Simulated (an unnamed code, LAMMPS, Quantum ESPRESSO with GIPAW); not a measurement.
# What 29Si NMR sees in a model phosphosilicate glass

The model is a phosphosilicate glass of 27 atoms, P2Si6CaO18, relaxed by DFT.

```
P Si Ca O
1.0
     7.15454   -0.03534    0.33721
    -0.03534    7.20871   -0.19782
     0.33721   -0.19782    7.28006
P Si Ca O
2 6 1 18
Direct
  0.18052 0.38493 0.07638
  0.37861 0.11285 0.52333
  0.80103 0.86887 0.80140
  0.48262 0.63419 0.94529
  0.25897 0.99035 0.16433
  0.71053 0.27344 0.74742
  0.06773 0.41043 0.49009
  0.19934 0.75104 0.70254
  0.78783 0.84993 0.30374
  0.26217 0.18207 0.04737
  0.35687 0.83376 0.03092
  0.43126 0.04293 0.31892
  0.68508 0.75849 0.97553
  0.35519 0.51068 0.11488
  0.87556 0.33963 0.59314
  0.29156 0.95300 0.62941
  0.24285 0.27747 0.53499
  0.77048 0.09555 0.85580
  0.07081 0.43573 0.92497
  0.37811 0.63565 0.75140
  0.04921 0.39008 0.26687
  0.74700 0.81499 0.59848
  0.06457 0.96124 0.27980
  0.12300 0.62524 0.53026
  0.02165 0.82685 0.83787
  0.61253 0.43497 0.87477
  0.55997 0.18338 0.59630
```

Atoms are numbered through the whole cell, in this order.

```tsv
atom	surroundings	further	mean bond (Å)	bridge angle (°)
Si3	Q3	next 3 Si	1.652	130
Si4	Si[5]	next 1 P, 4 Si	1.727	140
Si5	Q3	next 2 P, 1 Si	1.647	141
Si6	Q4	next 1 P, 3 Si	1.638	155
Si7	Q4	next 2 P, 2 Si	1.627	150
Si8	Q4	next 1 P, 3 Si	1.639	142
```

Q: Estimate the NMR parameters of these atoms (PBE; GIPAW shieldings, PAW field gradients).

σ_iso holds no macroscopic shape term. These nuclei have spin ½ and no quadrupolar coupling.

```tsv
atom	σ_iso (ppm)	span (ppm)
Si3	419.3	89.0
Si4	465.9	117.2
Si5	436.5	164.7
Si6	451.4	134.4
Si7	449.8	83.1
Si8	433.3	116.2
```

The mean 29Si shift (read from the shieldings) falls with the number of bridging anions, by 17 ppm per bridge from Q3 to Q4, the order on which Qn assignments rest, though with so few atoms angles weigh in as well. The shares of structural units belong to this one small cell, cooled at 20 K/ps, and are not those of a real glass. The k mesh (2×2×2, shifted) is coarse and was not converged for this cell. The reference line of 29Si has a scatter of 1.4 ppm.

Simulated data, not a measurement (program: the unnamed code and Quantum ESPRESSO with GIPAW).

Wall times in the study that this comes from, which may hold more runs than are used here (PBE, CaSi6P2O18, 27 atoms, k-mesh 2×2×2), on shared hosts:

| program | run | cutoff | hardware | wall time |
| --- | --- | --- | --- | --- |
| unnamed code | SCF and fields at the nuclei | 420 eV | 4 threads of Arm Neoverse V1 | 10 s |

Each time is that of one step. Some steps read the files of earlier runs, which need not all be listed here.

[Logs are printed without paths, hosts, clocks, repeated set-up lines and the standing remarks that a program may print on its own settings, such as how far it seeks lower states.]

[Hosts, paths, dates, database ids (printed as entryN), source tags and the programs' standing remarks are cut or masked in the printed files.]

[Where a shifted k mesh is named, it is that of the shielding runs; field gradients and relaxations by the unnamed code can have run on the unshifted mesh.]

[This study's Quantum ESPRESSO runs used a patched development version (8.0dev).]
